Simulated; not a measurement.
# A homologous series of junctions, from SiH2(OSiH2)1 chain with thiolate ends, between Au (111) faces with adatoms

Aim: the decay constant of the conductance with molecular length.

Program: an electronic-structure code. Level of theory: DFT PBE, plane waves, PAW; relaxation of a junction, electrodes held but for their tips, in the first sound run; inputs show where later runs differ. Results are calculated unless marked as measured.

## (1) Set-up

The cell holds 56 atoms: 47 Au, 2 S, 2 Si, 1 O and 4 H. Cell: a = 8.825 Å, b = 8.825 Å, c = 23.765 Å, α = 90.0°, β = 90.0°, γ = 60.0°. Electrodes: Au (111) 3x3 face with an adatom; the apex atoms were set 9.690 Å apart; the free molecule is S[SiH2]O[SiH2]S. Regions: lower lead, 28 atoms (28 Au); bridge, 9 atoms (2 S, 2 Si, 1 O and 4 H); upper lead, 19 atoms (19 Au). The structure is stacked along c, and the current runs across the ab planes.

## (2) Relaxing the junction, 56 atoms, molecule siloxane 1, thiolate ends, units 1

The bridge and the electrodes' tips relax, while 45 atoms stay at the lead's spacing, so that the ends still repeat as a lead.

Contents of input.yaml:

```yaml
crystal:
  lattice:
    - [8.8246926292, 0.0, 0.0]
    - [4.4123463146, 7.6424079975, 0.0]
    - [0.0, 0.0, 23.7647266766]
  atoms:
    - { symbol: Au, position: [0.833333333, 0.833333333, 0.0] }
    - { symbol: Au, position: [0.833333333, 0.166666667, 0.0] }
    - { symbol: Au, position: [0.833333333, 0.5, 0.0] }
    - { symbol: Au, position: [0.166666667, 0.833333333, 0.0] }
    - { symbol: Au, position: [0.166666667, 0.166666667, 0.0] }
    - { symbol: Au, position: [0.166666667, 0.5, 0.0] }
    - { symbol: Au, position: [0.5, 0.833333333, 0.0] }
    - { symbol: Au, position: [0.5, 0.166666667, 0.0] }
    - { symbol: Au, position: [0.5, 0.5, 0.0] }
    - { symbol: Au, position: [0.944444444, 0.944444444, 0.10106479] }
    - { symbol: Au, position: [0.944444444, 0.277777778, 0.10106479] }
    - { symbol: Au, position: [0.944444444, 0.611111111, 0.10106479] }
    - { symbol: Au, position: [0.277777778, 0.944444444, 0.10106479] }
    - { symbol: Au, position: [0.277777778, 0.277777778, 0.10106479] }
    - { symbol: Au, position: [0.277777778, 0.611111111, 0.10106479] }
    - { symbol: Au, position: [0.611111111, 0.944444444, 0.10106479] }
    - { symbol: Au, position: [0.611111111, 0.277777778, 0.10106479] }
    - { symbol: Au, position: [0.611111111, 0.611111111, 0.10106479] }
    - { symbol: Au, position: [0.055555556, 0.055555556, 0.202129581] }
    - { symbol: Au, position: [0.055555556, 0.388888889, 0.202129581] }
    - { symbol: Au, position: [0.055555556, 0.722222222, 0.202129581] }
    - { symbol: Au, position: [0.388888889, 0.055555556, 0.202129581] }
    - { symbol: Au, position: [0.388888889, 0.388888889, 0.202129581] }
    - { symbol: Au, position: [0.388888889, 0.722222222, 0.202129581] }
    - { symbol: Au, position: [0.722222222, 0.055555556, 0.202129581] }
    - { symbol: Au, position: [0.722222222, 0.388888889, 0.202129581] }
    - { symbol: Au, position: [0.722222222, 0.722222222, 0.202129581] }
    - { symbol: Au, position: [0.5, 0.5, 0.296119836] }
    - { symbol: S, position: [0.354890107, 0.499976458, 0.377807343] }
    - { symbol: Si, position: [0.540529994, 0.500000909, 0.435315911] }
    - { symbol: O, position: [0.473543411, 0.50000289, 0.500000038] }
    - { symbol: Si, position: [0.540531151, 0.499997957, 0.564684184] }
    - { symbol: S, position: [0.35486633, 0.500022563, 0.622192834] }
    - { symbol: H, position: [0.554635386, 0.658297387, 0.425585386] }
    - { symbol: H, position: [0.712947881, 0.341721571, 0.425588783] }
    - { symbol: H, position: [0.712932541, 0.341697987, 0.574413528] }
    - { symbol: H, position: [0.55467285, 0.658275814, 0.574411629] }
    - { symbol: Au, position: [0.5, 0.5, 0.703880164] }
    - { symbol: Au, position: [0.277777778, 0.277777778, 0.797870419] }
    - { symbol: Au, position: [0.277777778, 0.611111111, 0.797870419] }
    - { symbol: Au, position: [0.277777778, 0.944444444, 0.797870419] }
    - { symbol: Au, position: [0.611111111, 0.277777778, 0.797870419] }
    - { symbol: Au, position: [0.611111111, 0.611111111, 0.797870419] }
    - { symbol: Au, position: [0.611111111, 0.944444444, 0.797870419] }
    - { symbol: Au, position: [0.944444444, 0.277777778, 0.797870419] }
    - { symbol: Au, position: [0.944444444, 0.611111111, 0.797870419] }
    - { symbol: Au, position: [0.944444444, 0.944444444, 0.797870419] }
    - { symbol: Au, position: [0.388888889, 0.388888889, 0.89893521] }
    - { symbol: Au, position: [0.388888889, 0.722222222, 0.89893521] }
    - { symbol: Au, position: [0.388888889, 0.055555556, 0.89893521] }
    - { symbol: Au, position: [0.722222222, 0.388888889, 0.89893521] }
    - { symbol: Au, position: [0.722222222, 0.722222222, 0.89893521] }
    - { symbol: Au, position: [0.722222222, 0.055555556, 0.89893521] }
    - { symbol: Au, position: [0.055555556, 0.388888889, 0.89893521] }
    - { symbol: Au, position: [0.055555556, 0.722222222, 0.89893521] }
    - { symbol: Au, position: [0.055555556, 0.055555556, 0.89893521] }
kpoints:
  mp_grid: { grid: [2, 2, 1] }
scf:
  occupations: { method: fermi_dirac, width: 0.1 }
hamiltonian:
  xc: pbe
relax:
  constraints:
    - { sites: [0, 1, 2, 3, 4, 5, 6, 7, 8, 9, 10, 11, 12, 13, 14, 15, 16, 17, 18, 19, 20, 21, 22, 23, 24, 25, 26, 38, 39, 40, 41, 42, 43, 44, 45, 46, 47, 48, 49, 50, 51, 52, 53, 54, 55] }
  f_tol: 0.05
  max_steps: 35
```

The run is started by

```console
$ dft run input.yaml --threads 16 --pin off --max-ram 61440MiB --backend cuda --events-out ev --progress --plain --runs-dir out
```

Numbers of over 12 decimals in the logs are rounded to 6 here.

Output:

```text
Warning: the atoms were moved onto the symmetric positions of the space group found under crystal.symmetry.tolerance 1.0e-5 (fractional; no operation is sought that the atoms, as they stand in a round, miss by more than twice it, and no atom is moved by as much as it), and the run uses the moved positions. Before a round's move an operation carried an atom to 4.78e-5 Å from where it should land, the largest such dist [...]
Engine: dft, aarch64-unknown-linux-gnu
Pseudopotentials: kind: paw
Pseudopotential: Au, paw, valence charge 19, recommended cutoff 420 eV (normal), Au.paw
Pseudopotential: S, paw, valence charge 6, recommended cutoff 420 eV (normal), S.paw
Pseudopotential: Si, paw, valence charge 4, recommended cutoff 420 eV (normal), Si.paw
Pseudopotential: O, paw, valence charge 6, recommended cutoff 420 eV (normal), O.paw
Pseudopotential: H, paw, valence charge 1, recommended cutoff 420 eV (normal), H.paw
Functional definition: PBE
  parameter kappa = 0.804
  parameter beta = 0.066725
  exchange = pbe_x(kappa = kappa, mu = beta*pi^2/3)
  correlation = pbe_c(beta = beta)
device memory: the entry about to start is reckoned to put 13.8 GiB on a device that reports 182.5 GiB free
GPU FFT provider: cuFFT
GPU libraries: cuBLAS 13.8.1, cuFFT 12.4.0, cuSOLVER 12.3.2
GPU matrix products: emulated (plane waves: as basis.precision tells), large ones in fixed point in workspaces of 1.00 GiB
Crystal: 56 atoms, lattice volume = 1602.738 Å³
Basis set: ecut = 420 eV, 31465 PW (Γ), exchange–correlation on 120×120×320 points (8 copies of the dense FFT grid, shifted against one another)
Bands: 554, of which v1, the nominal top of the filled ones, is band 462 counted from 1 (461 counted from 0)
Symmetry: 2 space group operations
Space group: C2 (ITA 5), of the structure as read, at distance tolerance 1.2e-4 Å
k-points: 3 of 4
Non-local potential: Au, projectors of the file, l = 0: 3, l = 1: 2, l = 2: 2, l = 3: 1
Non-local potential: S, projectors of the file, l = 0: 2, l = 1: 2, l = 2: 2
Non-local potential: Si, projectors of the file, l = 0: 2, l = 1: 2, l = 2: 2
Non-local potential: O, projectors of the file, l = 0: 2, l = 1: 2, l = 2: 1
Non-local potential: H, projectors of the file, l = 0: 2, l = 1: 1
PAW form: soft (Blöchl's): semilocal exchange-correlation on the pseudo side does not see the compensation charge
PAW one-centre angular grid: Au, 590 points (default); XC on 64 Gauss nodes
PAW one-centre angular grid: S, 110 points (default); XC on 64 Gauss nodes
PAW one-centre angular grid: Si, 110 points (default); XC on 64 Gauss nodes
PAW one-centre angular grid: O, 110 points (default); XC on 64 Gauss nodes
PAW one-centre angular grid: H, 110 points (default); XC on 64 Gauss nodes
Initial density: superposition of atomic densities (neutral atoms: chi_scale 0, normalization atom), corrected by the library's trained network
Initial wavefunctions: pseudopotential atomic-orbital guess
GPU buffer pool allocated for 576000 grid points (all kernels)
GPU transforms: local potential and band sums: pruned to the plane-wave sphere, on 60×60×160
Functional: x = pbe(κ = 0.804, μ = 0.219515), c = pbe(β = 0.066725)
SCF iter   1: F=—  HF=-621719.779724 eV  |F-HF|=—  |Δ(HF+E_count)|=         —  Δρ=4.52e-3  dr2=5.94e0  ethr=1.77e-3  ⟨swp⟩=7.0  Hψ=6511  notcnv=0  defer=90
preconditioner: auto → LDOS  [metal: Δε(μ)=0.085 eV  Ē_g=8.834 eV  σ=0.100 eV  W_gap=0.21  n_scr=426 (ndim 8)  ℏωp=21.7 eV  f_vac=0.373  D(μ)=33.81/eV (n_scr^D=200)  β→1.0]
SCF iter   2: F=—  HF=-621719.497884 eV  |F-HF|=—  |Δ(HF+E_count)|=   2.82e-1  Δρ=4.19e-3  dr2=1.09e0  ethr=6.44e-4  ⟨swp⟩=1.7  Hψ=1921  notcnv=0  defer=188
SCF iter   3: F=—  HF=-621719.438178 eV  |F-HF|=—  |Δ(HF+E_count)|=   5.97e-2  Δρ=1.14e-3  dr2=2.68e-1  ethr=1.18e-4  ⟨swp⟩=2.0  Hψ=1919  notcnv=0  defer=179
SCF iter   4: F=—  HF=-621719.442282 eV  |F-HF|=—  |Δ(HF+E_count)|=   4.10e-3  Δρ=6.91e-4  dr2=2.33e-2  ethr=2.90e-5  ⟨swp⟩=2.0  Hψ=2284  notcnv=0  defer=179
SCF iter   5: F=—  HF=-621719.441901 eV  |F-HF|=—  |Δ(HF+E_count)|=   3.81e-4  Δρ=3.80e-4  dr2=1.30e-2  ethr=2.52e-6  ⟨swp⟩=2.0  Hψ=2421  notcnv=0  defer=179
SCF iter   6: F=—  HF=-621719.441052 eV  |F-HF|=—  |Δ(HF+E_count)|=   8.49e-4  Δρ=2.63e-4  dr2=1.38e-3  ethr=1.41e-6  ⟨swp⟩=2.0  Hψ=2350  notcnv=0  defer=181
SCF iter   7: F=—  HF=-621719.440787 eV  |F-HF|=—  |Δ(HF+E_count)|=   2.65e-4  Δρ=4.78e-5  dr2=2.13e-4  ethr=1.49e-7  ⟨swp⟩=2.7  Hψ=2920  notcnv=0  defer=181
SCF iter   8: F=-621719.440762 eV  HF=-621719.440773 eV  |F-HF|=1.08e-5  |Δ(HF+E_count)|=   1.48e-5  Δρ=1.71e-5  dr2=1.24e-5  ethr=6.77e-9  ⟨swp⟩=3.0  Hψ=5581  notcnv=0
SCF 1 converged in 8 iterations: F = -621719.440762 eV  dr2 = 1.24e-5
  greatest PAW one-centre occupation: 1.000 electrons in one spin orbital (limit 2), on the Au atom at site 42 (counted from 0), in its partial waves of l = 0
relax step   1: F+E_penalty+E_count = -621719.44076182 eV  Δ(F+E_penalty+E_count) = +0.000e0 eV  max|allowed force component| = 2.618e-1 eV/Å  Δτ_max = 0.0000 Å  (8 SCF iters, dr2 threshold 6.25e-5 eV, accepted)
device memory: the entry about to start is reckoned to put 13.0 GiB (of the 13.8 GiB reckoned in all, the device holds 0.8 GiB already) on a device that reports 181.7 GiB free
GPU FFT provider: cuFFT
GPU libraries: cuBLAS 13.8.1, cuFFT 12.4.0, cuSOLVER 12.3.2
GPU matrix products: emulated (plane waves: as basis.precision tells), large ones in fixed point in workspaces of 1.00 GiB
Initial density: handed on by an earlier stage of this run
Initial wavefunctions: those handed on with the density
GPU buffer pool allocated for 576000 grid points (all kernels)
GPU transforms: local potential and band sums: pruned to the plane-wave sphere, on 60×60×160
iter 1 solved again at ethr=6.71e-5 eV; its pass at ethr=3.10e-3 eV (dr2=6.19e-1 eV) is discarded
SCF iter   1: F=—  HF=-621719.602761 eV  |F-HF|=—  |Δ(HF+E_count)|=         —  Δρ=6.96e-3  dr2=6.21e-1  ethr=6.71e-5  ⟨swp⟩=1.3  Hψ=6096  notcnv=0  defer=184
preconditioner: auto → LDOS  [metal: Δε(μ)=0.128 eV  Ē_g=8.921 eV  σ=0.100 eV  W_gap=0.30  n_scr=426 (ndim 8)  ℏωp=21.7 eV  f_vac=0.375  D(μ)=31.91/eV (n_scr^D=188)  β→1.0]
SCF iter   2: F=—  HF=-621719.538072 eV  |F-HF|=—  |Δ(HF+E_count)|=   6.47e-2  Δρ=1.78e-3  dr2=1.05e-1  ethr=6.71e-5  ⟨swp⟩=3.0  Hψ=2919  notcnv=0  defer=184
SCF iter   3: F=—  HF=-621719.520350 eV  |F-HF|=—  |Δ(HF+E_count)|=   1.77e-2  Δρ=6.49e-4  dr2=1.11e-2  ethr=1.14e-5  ⟨swp⟩=3.0  Hψ=3105  notcnv=0  defer=184
SCF iter   4: F=—  HF=-621719.503162 eV  |F-HF|=—  |Δ(HF+E_count)|=   1.72e-2  Δρ=1.41e-4  dr2=7.58e-4  ethr=1.20e-6  ⟨swp⟩=3.0  Hψ=3074  notcnv=0  defer=184
[...]
SCF converged after 6 iterations
Free energy (F): -621719.637188 eV
Harris-Foulkes:  -621719.637188 eV  (|F-HF|=3.33e-8)
Internal energy: -621718.610742 eV  (E = F + TS)
E sigma→0 (E₀):  -621719.123965 eV
Entropy (-TS):   -1.026446 eV (-18.329 meV/atom)
Fermi energy:    8.079303 eV
--- Per-component energies (eV) ---
  E_band       = -20537.506998
  E_kinetic    = 28909.095893
  E_local      = -945203.323522  (includes V_loc(G=0)·N_el)
  E_nonlocal   = 3658.277123
  E_hartree    = 461226.679047
  E_xc         = -11096.509767
  E_vxc        = -13296.154083  (∫ρ·V_xc dr)
  E_paw        = -458607.990715  (= ΣΔE_a)
  E_vpaw       = -17058.710369  (= ΣTr[D̂ρ^β])
  E_aug_tail   = 0.063150  (compensation charges beyond the density's cutoff)
  E_ewald      = 299395.098048
  E_smearing   = -1.026446  (= −TS)
  E_closure    = 0.000000  (closes the sum)
  Σ components = -621719.637188   (vs F -621719.637188, Δ=0.00e0)
--- Forces (eV/Å), atoms counted from 1 ---
  atom   1  Au     0.00239627    -0.00540513    -0.01040282
  atom   2  Au     0.00598053    -0.00432955     0.00249037
  atom   3  Au     0.00266712     0.00000000     0.00000000
  atom   4  Au    -0.00831423     0.00170800    -0.00119130
  atom   5  Au     0.00239627     0.00540513     0.01040282
  atom   6  Au    -0.00137198     0.00000000     0.00000000
  atom   7  Au     0.00598053     0.00432955    -0.00249037
  atom   8  Au    -0.00831423    -0.00170800     0.00119130
  atom   9  Au    -0.00374609     0.00000000     0.00000000
  atom  10  Au    -0.00594653    -0.00260865    -0.21855892
  atom  11  Au    -0.06500390     0.02761564    -0.16512178
  atom  12  Au     0.00316056     0.02035081    -0.22335666
  atom  13  Au    -0.00340569    -0.06725696    -0.16426913
  atom  14  Au     0.05509506     0.02523279    -0.17226353
  atom  15  Au     0.00028087     0.00780008    -0.30756704
  atom  16  Au     0.01012804    -0.00237083    -0.22333581
  atom  17  Au     0.00798380    -0.00211420    -0.32123044
  atom  18  Au    -0.00207442    -0.00313692    -0.32290639
  atom  19  Au     0.00121801     0.00005445     0.06733014
  atom  20  Au     0.01622699     0.00104090     0.09082685
  atom  21  Au    -0.09840046     0.05118960     0.11820560
  atom  22  Au     0.00613387     0.01579641     0.08571124
  atom  23  Au    -0.19492336    -0.13934406     0.16684763
  atom  24  Au     0.04672078     0.21599390     0.23474634
  atom  25  Au    -0.00461932    -0.10477252     0.11480361
  atom  26  Au     0.15408141    -0.08035814     0.23725560
  atom  27  Au     0.06999853     0.04119856     0.14527518
  atom  28  Au     0.00086707    -0.00057125    -0.00690344
  atom  29  S     -0.01857487    -0.00289341    -0.02127384
  atom  30  Si     0.02391363    -0.00483157    -0.00184780
  atom  31  O     -0.00722307     0.00000000     0.00000000
  atom  32  Si     0.02391363     0.00483157     0.00184780
  atom  33  S     -0.01857487     0.00289341     0.02127384
  atom  34  H      0.00271670    -0.00121618     0.00034586
  atom  35  H     -0.00089684     0.01435223     0.00073420
  atom  36  H      0.00271670     0.00121618    -0.00034586
  atom  37  H     -0.00089684    -0.01435223    -0.00073420
  atom  38  Au     0.00086707     0.00057125     0.00690344
  atom  39  Au    -0.09840046    -0.05118960    -0.11820560
  atom  40  Au    -0.19492336     0.13934406    -0.16684763
[...]
atom  45  Au     0.06999853    -0.04119856    -0.14527518
  atom  46  Au     0.01622699    -0.00104090    -0.09082685
  atom  47  Au     0.00613387    -0.01579641    -0.08571124
  atom  48  Au     0.00028087    -0.00780008     0.30756704
  atom  49  Au     0.00798380     0.00211420     0.32123044
  atom  50  Au    -0.00594653     0.00260865     0.21855892
  atom  51  Au    -0.00207442     0.00313692     0.32290639
  atom  52  Au    -0.06500390    -0.02761564     0.16512178
  atom  53  Au    -0.00340569     0.06725696     0.16426913
  atom  54  Au     0.00316056    -0.02035081     0.22335666
  atom  55  Au     0.05509506    -0.02523279     0.17226353
  atom  56  Au     0.01012804     0.00237083     0.22333581
  max |Σ_I F_I| component: 1.89e-4 eV/Å
--- Relaxed structure (12 steps of the walk, 12 accepted, 0 SCFs on fresh bases) ---
  F+E_penalty+E_count = -621719.63718759 eV   max|allowed force component| = 2.391e-2 eV/Å
  atoms:
    - { symbol: Au, position: [0.833333, 0.833333, -1.6975508064292866e-17] }
    - { symbol: Au, position: [0.833333, 0.166667, -1.6975508064292866e-17] }
    - { symbol: Au, position: [0.833333, 0.5, -1.6975508064292866e-17] }
    - { symbol: Au, position: [0.166667, 0.833333, -1.6975508064292866e-17] }
    - { symbol: Au, position: [0.166667, 0.166667, -1.6975508064292866e-17] }
    - { symbol: Au, position: [0.166667, 0.5, -1.6975508064292866e-17] }
    - { symbol: Au, position: [0.5, 0.833333, -1.6975508064292866e-17] }
    - { symbol: Au, position: [0.5, 0.166667, -1.6975508064292866e-17] }
    - { symbol: Au, position: [0.5, 0.5, -1.6975508064292866e-17] }
    - { symbol: Au, position: [0.944444, 0.944444, 0.10106479] }
    - { symbol: Au, position: [0.944444, 0.277778, 0.10106479] }
    - { symbol: Au, position: [0.944444, 0.611111, 0.10106479] }
    - { symbol: Au, position: [0.277777778, 0.944444, 0.10106479] }
    - { symbol: Au, position: [0.277778, 0.277778, 0.10106479] }
    - { symbol: Au, position: [0.277777778, 0.611111, 0.10106479] }
    - { symbol: Au, position: [0.611111, 0.944444, 0.10106479] }
    - { symbol: Au, position: [0.611111111, 0.277778, 0.10106479] }
    - { symbol: Au, position: [0.611111111, 0.611111, 0.10106479] }
    - { symbol: Au, position: [0.055556, 0.055556, 0.202130] }
    - { symbol: Au, position: [0.055556, 0.388889, 0.202130] }
    - { symbol: Au, position: [0.055556, 0.722222, 0.202130] }
    - { symbol: Au, position: [0.388889, 0.055556, 0.202130] }
    - { symbol: Au, position: [0.388888889, 0.388889, 0.202130] }
    - { symbol: Au, position: [0.388888889, 0.722222, 0.202130] }
    - { symbol: Au, position: [0.722222, 0.055556, 0.202130] }
    - { symbol: Au, position: [0.722222, 0.388889, 0.202130] }
    - { symbol: Au, position: [0.722222, 0.722222, 0.202130] }
    - { symbol: Au, position: [0.501340, 0.504099, 0.294670] }
    - { symbol: S, position: [0.444541, 0.481584, 0.387431] }
    - { symbol: Si, position: [0.641887, 0.505927, 0.432722] }
    - { symbol: O, position: [0.601367, 0.5, 0.5] }
    - { symbol: Si, position: [0.647814, 0.494073, 0.567278] }
    - { symbol: S, position: [0.426125, 0.518416, 0.612569] }
    - { symbol: H, position: [0.633249, 0.675479, 0.419644] }
    - { symbol: H, position: [0.819433, 0.356520, 0.419211] }
    - { symbol: H, position: [0.808728, 0.324521, 0.580356] }
    - { symbol: H, position: [0.675952, 0.643480, 0.580789] }
    - { symbol: Au, position: [0.505439, 0.495901, 0.705330] }
    - { symbol: Au, position: [0.277778, 0.277778, 0.797870] }
    - { symbol: Au, position: [0.277777778, 0.611111, 0.797870] }
    - { symbol: Au, position: [0.277777778, 0.944444, 0.797870] }
    - { symbol: Au, position: [0.611111111, 0.277778, 0.797870] }
    - { symbol: Au, position: [0.611111111, 0.611111, 0.797870] }
    - { symbol: Au, position: [0.611111, 0.944444, 0.797870] }
    - { symbol: Au, position: [0.944444, 0.277778, 0.797870] }
    - { symbol: Au, position: [0.944444, 0.611111, 0.797870] }
    - { symbol: Au, position: [0.944444, 0.944444, 0.797870] }
    - { symbol: Au, position: [0.388888889, 0.388889, 0.89893521] }
    - { symbol: Au, position: [0.388888889, 0.722222, 0.89893521] }
    - { symbol: Au, position: [0.388889, 0.055556, 0.89893521] }
    - { symbol: Au, position: [0.722222, 0.388889, 0.89893521] }
    - { symbol: Au, position: [0.722222, 0.722222, 0.89893521] }
    - { symbol: Au, position: [0.722222, 0.055556, 0.89893521] }
    - { symbol: Au, position: [0.055556, 0.388889, 0.89893521] }
    - { symbol: Au, position: [0.055556, 0.722222, 0.89893521] }
    - { symbol: Au, position: [0.055556, 0.055556, 0.89893521] }
```

Elapsed: 14 s, on 1 × NVIDIA GB200 with 16 threads of Arm Neoverse V2, shared host; peak memory 1.6 GiB; 40 s of CPU time.

This run has no spin polarisation although its electron count is odd.

The steps of the relaxation:

| step | energy less that of the first step (eV) | largest force component (eV/Å) |
| --- | --- | --- |
| 1 | 0.0000 | 0.2618 |
| 2 | -0.0692 | 0.4415 |
| 3 | -0.1134 | 0.1411 |
| 4 | -0.1464 | 0.1383 |
| 5 | -0.1624 | 0.2697 |
| 6 | -0.1723 | 0.3305 |
| 7 | -0.1801 | 0.3010 |
| 8 | -0.1864 | 0.1943 |
| 9 | -0.1919 | 0.1674 |
| 10 | -0.1942 | 0.1025 |
| 11 | -0.1955 | 0.0599 |
| 12 | -0.1964 | 0.0239 |

The run keeps the 2 symmetry operations that it works with, so distortions that break them were not tested.

The atoms that moved most (Å):

```csv
atom,dx,dy,dz,length
O31,1.128,0.000,0.000,1.128
H35,1.005,0.113,-0.152,1.023
H37,1.005,-0.113,0.152,1.023
Si32,0.921,-0.045,0.062,0.924
Si30,0.921,0.045,-0.062,0.924
H36,0.770,-0.131,0.141,0.793
H34,0.770,0.131,-0.141,0.793
S33,0.710,0.141,-0.229,0.759
```

Numbers from this step:

* energy at zero smearing: -621719.1240 eV

The largest force component on a free atom ends at 0.024 eV/Å, under the limit of 0.05. The apex atoms end 9.76 Å apart, and their nearest bridge atoms lie at 2.29 Å (Au–S) and 2.29 Å (Au–S).

(Part 1 of 4 ends here.)

[Logs are printed without paths, hosts, clocks, repeated set-up lines and the standing remarks that a program may print on its own settings, such as how far it seeks lower states.]

[Hosts, paths, dates, database ids (printed as entryN), source tags and the programs' standing remarks are cut or masked in the printed files.]
